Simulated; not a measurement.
## Sensitivity of the G0W0 gap of SnSe2 (1T monolayer)

A base run on SnSe2 (1T monolayer), then changed inputs.

Calculated with an electronic-structure code; G0W0 on PBE, plane waves, PAW; PAW set soft_1.

In doubt: GW ran without a cut-off Coulomb interaction for the vacuum (step 4), so the values of those runs are not to be relied on.

## 1. The starting structure

The cell holds 3 atoms: 1 Sn and 2 Se. Its edges and angles: a = 3.869 Å, b = 3.869 Å, c = 29.600 Å, α = 90.0°, β = 90.0°, γ = 120.0°. Vacuum lies along c.

Structure file:

```cif
data_structure
_symmetry_space_group_name_H-M 'P 1'
_symmetry_Int_Tables_number 1
_cell_length_a 3.8693
_cell_length_b 3.8693
_cell_length_c 29.6000
_cell_angle_alpha 90.000
_cell_angle_beta 90.000
_cell_angle_gamma 120.000
_cell_volume 383.79
loop_
_atom_site_label
_atom_site_type_symbol
_atom_site_fract_x
_atom_site_fract_y
_atom_site_fract_z
_atom_site_occupancy
Sn1 Sn 0.00000 0.00000 0.50000 1
Se2 Se 0.33333 0.66667 0.55386 1
Se3 Se 0.66667 0.33333 0.44614 1
```

The structure was relaxed with PBE. The runs that relaxed it are not among those shown. The Coulomb interaction is cut off across the vacuum.

## 2. The base run: 3×3×1 mesh, 345 empty bands, screening to 54 eV, PAW set soft_1 files

G0W0 replaces the xc potential by the self-energy, built once from these orbitals. Only a window of levels is corrected, while the sums run over the empty bands that the input names. This step takes PAW set soft_1 files.

input.yaml reads:

```yaml
crystal:
  lattice:
    - [3.8693422625, 0.0, 0.0]
    - [-1.9346711312, 3.3509486952, 0.0]
    - [0.0, 0.0, 29.6]
  atoms:
    - { symbol: Sn, position: [0.0, 0.0, 0.5] }
    - { symbol: Se, position: [0.3333333333, 0.6666666667, 0.553855976] }
    - { symbol: Se, position: [0.6666666667, 0.3333333333, 0.446144024] }
  periodic: [true, true, false]
kpoints:
  mp_grid: { grid: [3, 3, 1] }
hamiltonian:
  xc: pbe
  pseudopotentials: { kind: paw, paw: { folder: soft_1 } }
scf:
  occupations: { method: fixed }
gw:
  n_empty_bands: 345
  ecut_chi: 54.0
  qp_bands: [v2, c2]
  qp_kpoints: band_edges
  screening: { model: contour_deformation }
```

Started as:

```sh
dft run input.yaml --threads 4 --pin off --max-ram 17510MiB --backend cpu --events-out ev --progress --plain --runs-dir out
```

Numbers of over 12 decimals in the logs are rounded to 6 here.

Output:

```text
Engine: dft, aarch64-unknown-linux-gnu
Pseudopotentials: kind: paw
Pseudopotential: Sn, paw, valence charge 14, recommended cutoff 420 eV (normal), soft_1/Sn.paw
Pseudopotential: Se, paw, valence charge 16, recommended cutoff 420 eV (normal), soft_1/Se.paw
Functional definition: PBE
  parameter kappa = 0.804
  parameter beta = 0.066725
  exchange = pbe_x(kappa = kappa, mu = beta*pi^2/3)
  correlation = pbe_c(beta = beta)
Crystal: 3 atoms, lattice volume = 383.793 Å³
Basis set: ecut = 420 eV, 7587 PW (Γ)
Bands: 28, of which v1, the nominal top of the filled ones, is band 23 counted from 1 (22 counted from 0)
Symmetry: 12 space group operations
Space group: P-3m1 (ITA 164), of the structure as read, at distance tolerance 7.3e-5 Å
k-points: 3 of 9
Non-local potential: Sn, projectors of the file, l = 0: 2, l = 1: 2, l = 2: 2, l = 3: 1
Non-local potential: Se, projectors of the file, l = 0: 2, l = 1: 2, l = 2: 3, l = 3: 1
PAW form: soft (Blöchl's): semilocal exchange-correlation on the pseudo side does not see the compensation charge
PAW one-centre angular grid: Sn, 590 points (default); XC on 64 Gauss nodes
PAW one-centre angular grid: Se, 590 points (default); XC on 64 Gauss nodes
Initial density: superposition of atomic densities (neutral atoms: chi_scale 0, normalization atom)
Initial wavefunctions: pseudopotential atomic-orbital guess
Functional: x = pbe(κ = 0.804, μ = 0.219515), c = pbe(β = 0.066725)
iter 1 solved again at ethr=2.74e-3 eV; its pass at ethr=3.10e-3 eV (dr2=1.26e0 eV) is discarded
SCF iter   1: F=—  HF=-16963.418787 eV  |F-HF|=—  |Δ(HF+E_count)|=         —  Δρ=1.45e-2  dr2=1.27e0  ethr=2.74e-3  ⟨swp⟩=1.3  Hψ=454  notcnv=0  defer=8
preconditioner: auto → Resta (q_TF=auto, 1.916 Å⁻¹)  ε∞=1.4  [insulator: Δε(μ)=1.672 eV  Ē_g=15.611 eV  n_scr=36 (ndim 8)  ℏωp=9.7 eV  f_vac=0.764  ε∞_Penn≈1.4  vacuum switching on, ρ_ref=1.8e-2 e/Å³]
SCF iter   2: F=—  HF=-16963.105783 eV  |F-HF|=—  |Δ(HF+E_count)|=   3.13e-1  Δρ=6.28e-3  dr2=1.99e-1  ethr=2.74e-3  ⟨swp⟩=4.0  Hψ=142  notcnv=0  defer=8
SCF iter   3: F=—  HF=-16963.080377 eV  |F-HF|=—  |Δ(HF+E_count)|=   2.54e-2  Δρ=3.42e-3  dr2=4.83e-2  ethr=4.33e-4  ⟨swp⟩=4.3  Hψ=187  notcnv=0  defer=8
SCF iter   4: F=—  HF=-16963.076960 eV  |F-HF|=—  |Δ(HF+E_count)|=   3.42e-3  Δρ=9.79e-4  dr2=2.97e-3  ethr=1.05e-4  ⟨swp⟩=3.3  Hψ=119  notcnv=0  defer=8
SCF iter   5: F=—  HF=-16963.077507 eV  |F-HF|=—  |Δ(HF+E_count)|=   5.47e-4  Δρ=1.80e-4  dr2=1.03e-4  ethr=6.45e-6  ⟨swp⟩=3.0  Hψ=131  notcnv=0  defer=8
SCF iter   6: F=—  HF=-16963.077536 eV  |F-HF|=—  |Δ(HF+E_count)|=   2.89e-5  Δρ=4.89e-5  dr2=9.38e-6  ethr=2.25e-7  ⟨swp⟩=3.3  Hψ=148  notcnv=0  defer=8
[...]
NSCF: frozen V_eff on 3 k-points
G₀W₀ screening: q 1/3
[... further progress lines ...]
NSCF: frozen V_eff on 1 k-points
SCF converged after 8 iterations
Free energy (F): -16963.077541 eV
Harris-Foulkes:  -16963.077541 eV  (|F-HF|=3.63e-9)
Internal energy: -16963.077541 eV  (E = F + TS)
E sigma→0 (E₀):  -16963.077541 eV
Fermi energy:    -6.028238 eV
--- Per-component energies (eV) ---
  E_band       = -1493.841688
  E_kinetic    = 389.810078
  E_local      = -91704.371398  (includes V_loc(G=0)·N_el)
  E_nonlocal   = -563.883387
  E_hartree    = 45673.744034
  E_xc         = -294.935071
  E_vxc        = -259.604070  (∫ρ·V_xc dr)
  E_paw        = -8631.895507  (= ΣΔE_a)
  E_vpaw       = -703.298558  (= ΣTr[D̂ρ^β])
  E_aug_tail   = -0.000463  (compensation charges beyond the density's cutoff)
  E_ewald      = 38168.454174
  E_smearing   = -0.000000  (= −TS)
  E_closure    = -0.000000  (closes the sum)
  Σ components = -16963.077541   (vs F -16963.077541, Δ=0.00e0)
--- Band table (eV) ---
  k-point 0: bands = [... 19 lower, -6.4150, -6.4150, -6.0282, -6.0282, -4.4715, -2.9311, -1.4201, -1.4201, ... 1 higher]
  k-point 1: bands = [... 19 lower, -8.1016, -7.8192, -6.6192, -6.1427, -4.6807, -1.8220, -0.5565, -0.3218, ... 1 higher]
  k-point 2: bands = [... 19 lower, -9.4708, -9.1000, -6.7288, -6.7288, -4.1576, -0.7061, -0.7061, 0.5445, ... 1 higher]
--- G₀W₀: contour deformation, 7 samples at zero and on the imaginary axis and 1 off it, 9 q-points, 345 empty bands' worth ---
  eigenvalues of the whole cell's RPA ε∞ on this k-mesh (on a slab, of 1 + 4πα/V) = 1.1717, 5.5597, 5.5597; static W/v taken at q = 0 is 0.397210
  bands read: the sum over 368 bands ends inside a degenerate multiplet in 2 slots, whose members it reads at an even weight; the widest, k=0: bands 368 to 369 (counted from 1) at 1/2 each
  gw.qp_kpoints: band_edges: 2 of 3 stored k-points solved, in 1 pass; an edge of the gap read off the rows below is read off those points alone
    valence top: of the k-points left out ik 2 came nearest to being solved in a further pass, in band 22 (counted from 1, as in the quasiparticle table): it holds the edge there only if its correction is more favourable than any solved in that band by at least 0.701 eV; those differ by 0.057 eV
    conduction bottom: of the k-points left out ik 2 came nearest to being solved in a further pass, in band 24 (counted from 1, as in the quasiparticle table): it holds the edge there only if its correction is more favourable than any solved in that band by at least 0.523 eV; those differ by 0.019 eV
    ik  band        ε_KS         Σx   Σc(E_QP)       V_xc       Z   E_QP_lin       E_QP  E_QP is
     0    22     -6.0282   -17.7748     2.2154   -15.4008  0.6848    -6.1880    -6.1868  root
     0    23     -6.0282   -17.7748     2.2154   -15.4008  0.6848    -6.1880    -6.1868  root
     0    24     -4.4715   -10.8134    -3.0787   -14.3315  0.7264    -4.0244    -4.0321  root
     0    25     -2.9311    -7.7073    -4.0620   -12.1622  0.7343    -2.5328    -2.5383  root
     1    22     -6.6192   -16.7375     2.3197   -14.2019  0.6816    -6.8377    -6.8351  root
     1    23     -6.1427   -17.5097     2.2010   -15.1524  0.6836    -6.3002    -6.2990  root
     1    24     -4.6807   -10.5099    -3.0826   -14.0130  0.7166    -4.2535    -4.2602  root
     1    25     -1.8220    -7.7227    -3.9211   -12.0210  0.7284    -1.4375    -1.4448  root
```

Run time: 22 s. Hardware: 4 threads of Arm Neoverse V1, shared host; peak memory 1.7 GiB.

This step gave:

| Quantity | Value |
| --- | --- |
| bands summed | 368 |
| plane waves in the screening matrix | 341 |
| q-points in the mesh | 9 |
| G0W0 gap on the mesh | 1.927 eV |
| k of the valence top | 0, 0, 0 |
| k of the conduction bottom | 0, 0.3333, 0 |
| starting gap on the mesh | 1.348 eV |
| Z at the valence top | 0.6848 |
| Z at the conduction bottom | 0.7166 |
| least direct G0W0 gap on the computed points | 2.039 eV |

The gap on the mesh goes from 1.35 eV to 1.93 eV, a correction of +0.58 eV. Between the two edge states, bare exchange in place of the xc potential would open the gap by 5.88 eV, and correlation takes back 5.30 eV.

## 3. Variant: taller cell

The cell differs from the one that the last finished run ended in (c 29.600 → 41.600 Å).

input.yaml, the sections that differ from step 2:

```yaml
crystal:
  lattice:
    - [3.8693422625, 0.0, 0.0]
    - [-1.9346711312, 3.3509486952, 0.0]
    - [0.0, 0.0, 41.6]
  atoms:
    - { symbol: Sn, position: [0.0, 0.0, 0.5] }
    - { symbol: Se, position: [0.3333333333, 0.6666666667, 0.5383205983] }
    - { symbol: Se, position: [0.6666666667, 0.3333333333, 0.4616794017] }
  periodic: [true, true, false]
gw:
  n_empty_bands: 486
  ecut_chi: 54.0
  qp_bands: [v2, c2]
  qp_kpoints: band_edges
  screening: { model: contour_deformation }
# kpoints, hamiltonian, scf: as in step 2
```

Output:

```text
[...]
Crystal: 3 atoms, lattice volume = 539.384 Å³
Basis set: ecut = 420 eV, 10627 PW (Γ)
Bands: 28, of which v1, the nominal top of the filled ones, is band 23 counted from 1 (22 counted from 0)
[... 1 set-up line as in the run before ...]
[...]
k-points: 3 of 9
[...]
SCF iter   8: F=-16963.077504 eV  HF=-16963.077504 eV  |F-HF|=8.54e-9  |Δ(HF+E_count)|=   4.36e-7  Δρ=1.22e-6  dr2=4.61e-9  ethr=2.17e-10  ⟨swp⟩=22.0  Hψ=479  notcnv=0
SCF 1 converged in 8 iterations: F = -16963.077504 eV  dr2 = 4.61e-9
[...]
NSCF: frozen V_eff on 3 k-points
G₀W₀ screening: q 1/3
[... further progress lines ...]
[...]
SCF converged after 8 iterations
Free energy (F): -16963.077504 eV
[...]
Internal energy: -16963.077504 eV  (E = F + TS)
E sigma→0 (E₀):  -16963.077504 eV
Fermi energy:    -6.028353 eV
[...]
--- Band table (eV) ---
  k-point 0: bands = [... 19 lower, -6.4151, -6.4151, -6.0284, -6.0284, -4.4716, -2.9312, -1.4202, -1.4202, ... 1 higher]
  k-point 1: bands = [... 19 lower, -8.1017, -7.8193, -6.6193, -6.1429, -4.6808, -1.8221, -0.5565, -0.3219, ... 1 higher]
  k-point 2: bands = [... 19 lower, -9.4709, -9.1001, -6.7289, -6.7289, -4.1577, -0.7062, -0.7062, 0.5444, ... 1 higher]
[...]
0    22     -6.0284   -17.7748     2.2129   -15.4008  0.6847    -6.1907    -6.1895  root
     0    23     -6.0284   -17.7748     2.2129   -15.4008  0.6847    -6.1907    -6.1895  root
     0    24     -4.4716   -10.8136    -3.0808   -14.3317  0.7264    -4.0267    -4.0343  root
     0    25     -2.9312    -7.7074    -4.0649   -12.1622  0.7343    -2.5358    -2.5412  root
     1    22     -6.6193   -16.7376     2.3176   -14.2020  0.6817    -6.8399    -6.8373  root
     1    23     -6.1429   -17.5098     2.1983   -15.1524  0.6836    -6.3030    -6.3018  root
     1    24     -4.6808   -10.5100    -3.0857   -14.0131  0.7166    -4.2568    -4.2634  root
     1    25     -1.8221    -7.7229    -3.9238   -12.0213  0.7284    -1.4404    -1.4476  root
```

Run time: 51 s. Hardware: 4 threads; peak memory 2.9 GiB; 3.1 min of CPU time.

The G0W0 gap on the mesh is 1.926 eV.

Against the base:

```tsv
setting	base	variant
empty bands	345	486
cell height (Å)	29.6	41.6
```

```tsv
quantity	variant	base
starting gap on the mesh	1.348	1.348
G0W0 gap on the mesh	1.926	1.927
least direct G0W0 gap on the computed points	2.038	2.039
Z at the valence top	0.685	0.685
Z at the conduction bottom	0.717	0.717
```

## 4. Variant: repeated sheets, Coulomb interaction not cut

The cell differs from the one that the last finished run ended in (c 41.600 → 27.200 Å).

input.yaml, the sections that differ from step 3:

```yaml
crystal:
  lattice:
    - [3.8693422625, 0.0, 0.0]
    - [-1.9346711312, 3.3509486952, 0.0]
    - [0.0, 0.0, 27.2]
  atoms:
    - { symbol: Sn, position: [0.0, 0.0, 0.5] }
    - { symbol: Se, position: [0.3333333333, 0.6666666667, 0.5586079739] }
    - { symbol: Se, position: [0.6666666667, 0.3333333333, 0.4413920261] }
  periodic: [true, true, true]
gw:
  n_empty_bands: 317
  ecut_chi: 54.0
  qp_bands: [v2, c2]
  qp_kpoints: band_edges
  screening: { model: contour_deformation }
# kpoints, hamiltonian, scf: as in step 3
```

Output:

```text
[...]
Crystal: 3 atoms, lattice volume = 352.674 Å³
Basis set: ecut = 420 eV, 6943 PW (Γ)
Bands: 28, of which v1, the nominal top of the filled ones, is band 23 counted from 1 (22 counted from 0)
[... 1 set-up line as in the run before ...]
[...]
k-points: 3 of 9
[...]
SCF iter   8: F=-16963.077558 eV  HF=-16963.077558 eV  |F-HF|=1.36e-8  |Δ(HF+E_count)|=   2.85e-7  Δρ=1.54e-6  dr2=5.96e-9  ethr=2.17e-10  ⟨swp⟩=14.3  Hψ=419  notcnv=0
SCF 1 converged in 8 iterations: F = -16963.077558 eV  dr2 = 5.96e-9
[...]
G₀W₀ screening: q 1/3
[... further progress lines ...]
[...]
SCF converged after 8 iterations
Free energy (F): -16963.077558 eV
[...]
Internal energy: -16963.077558 eV  (E = F + TS)
E sigma→0 (E₀):  -16963.077558 eV
Fermi energy:    -3.015795 eV
[...]
--- Band table (eV) ---
  k-point 0: bands = [... 19 lower, -3.4026, -3.4026, -3.0158, -3.0158, -1.4590, 0.0813, 1.5924, 1.5924, ... 1 higher]
  k-point 1: bands = [... 19 lower, -5.0891, -4.8067, -3.6067, -3.1303, -1.6682, 1.1904, 2.4560, 2.6906, ... 1 higher]
  k-point 2: bands = [... 19 lower, -6.4583, -6.0876, -3.7163, -3.7163, -1.1451, 2.3063, 2.3063, 3.5570, ... 1 higher]
[...]
0    22     -3.0158   -17.8092     2.2694   -15.4008  0.6857    -3.1557    -3.1548  root
     0    23     -3.0158   -17.8092     2.2694   -15.4008  0.6857    -3.1557    -3.1548  root
     0    24     -1.4590   -10.7337    -3.1226   -14.3316  0.7274    -0.9748    -0.9838  root
     0    25      0.0813    -7.6989    -4.0798   -12.1622  0.7375     0.4721     0.4649  root
     1    22     -3.6067   -16.8317     2.3971   -14.2020  0.6825    -3.8423    -3.8394  root
     1    23     -3.1303   -17.5648     2.2619   -15.1524  0.6844    -3.2819    -3.2808  root
     1    24     -1.6682   -10.4564    -3.1199   -14.0131  0.7176    -1.2245    -1.2315  root
     1    25      1.1904    -7.6824    -3.9530   -12.0211  0.7364     1.5798     1.5761  root
```

The job ended after 16 s (4 threads; peak memory 1.5 GiB).

Against the base:

```tsv
setting	base	variant
empty bands	345	317
cell height (Å)	29.6	27.2
Coulomb cut-off	across the vacuum	none
```

```tsv
quantity	variant	base
starting gap on the mesh	1.348	1.348
G0W0 gap on the mesh	1.923	1.927
least direct G0W0 gap on the computed points	2.049	2.039
Z at the valence top	0.686	0.685
Z at the conduction bottom	0.718	0.717
```

## 5. Outcome

- base: 1.93 eV, 22 s
- taller cell: 1.93 eV, 51 s
- repeated sheets, Coulomb interaction not cut: 1.92 eV, 16 s

Taller cell: the gap moves by −0.001 eV and the time by a factor of 2.3. The variant differs from the base in empty bands and cell height together, so the change can't be laid to one of them. Repeated sheets, Coulomb interaction not cut: the gap moves by −0.003 eV; such settings are too crude to quote. The variant differs from the base in empty bands, cell height and Coulomb cut-off together, so the change can't be laid to one of them. All runs here use a coarse mesh and modest cutoffs; they test settings and are not final values. Mesh or cutoff lie under what a gap needs, so these runs test behaviour and cost; their gaps are not to be quoted. The mesh in the plane is coarse for a sheet; gap and any exciton binding can still move on denser ones. The many-body steps are scalar-relativistic: spin-orbit coupling is not in them.

[Paths, hosts, dates, memory and timing lines, banners, echoed tables and standing remarks are left out of the program output.]

[Logs are printed without paths, hosts, clocks, repeated set-up lines and the standing remarks that a program may print on its own settings, such as how far it seeks lower states.]

[Runs of the session that timed out or met a known fault of the program may be left out.]

[Cells called generated may have been cut or substituted from an entry of the Crystallography Open Database or the Materials Project.]

[Hosts, paths, dates, database ids (printed as entryN), source tags and the programs' standing remarks are cut or masked in the printed files.]
